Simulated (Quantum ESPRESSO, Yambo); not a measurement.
Two runs on PtSeS (1T monolayer (Janus)).

The cell holds 3 atoms: 1 Pt, 1 S and 1 Se. Its edges and angles: a = 3.660 Å, b = 3.660 Å, c = 15.000 Å, α = 90.0°, β = 90.0°, γ = 120.0°. Vacuum lies along c.

```xyz
3
Lattice="3.6600 0.0000 0.0000 -1.8300 3.1696 0.0000 0.0000 0.0000 15.0000" Properties=species:S:1:pos:R:3
Pt    0.0000    0.0000    7.5436
S     0.0000    2.1131    8.7478
Se    1.8300    1.0565    6.2086
```

The structure was relaxed with PBE. The runs that relaxed it are not among those shown. Spin-orbit coupling is left out unless a run names it.

The first (Yambo, G0W0 on PBE, norm-conserving files, 6×6×1 mesh, 131 bands, screening to 108.8 eV, Godby-Needs plasmon pole) moved the gap on the mesh from 1.68 eV to 2.89 eV.

Q: What gap does the second give (Yambo, one-shot Hartree-Fock on PBE, norm-conserving files, 6×6×1 mesh, 131 bands, static)?

6.93 eV, that is +4.04 eV from the first. Without screening, exchange opens the gap far too much.

A denser mesh or path gives a starting gap of 1.50 eV: the GW mesh misses a band edge, so its gaps are not the fundamental one.

The runs have no spin polarisation. For a closed low-spin shell that is the natural state; where a d or f shell is open it is a constraint, and the gap is then not the crystal's own.

Wall times in the study that this comes from, which may hold more runs than are used here (PtSeS, 3 atoms, cutoff 104 Ry), all on 4 MPI ranks of Arm Neoverse V1, shared host:

| program | run | level | k-mesh | bands | screening cutoff | frequencies | wall time |
| --- | --- | --- | --- | --- | --- | --- | --- |
| Quantum ESPRESSO's pw.x | SCF | PBE | 9×9×1 | – | – | – | 43 s |
| Quantum ESPRESSO's pw.x | states at fixed density | PBE | 6×6×1 | 255 | – | – | 2.3 min |

Each time is that of one step. Some steps read the files of earlier runs, which need not all be listed here.

[Paths, hosts, dates, memory and timing lines, banners, echoed tables and standing remarks are left out of the program output.]

[Logs are printed without paths, hosts, clocks, repeated set-up lines and the standing remarks that a program may print on its own settings, such as how far it seeks lower states.]

[Runs of the session that timed out or met a known fault of the program may be left out.]

[Hosts, paths, dates, database ids (printed as entryN), source tags and the programs' standing remarks are cut or masked in the printed files.]

[This study's Quantum ESPRESSO runs used version 7.5.]
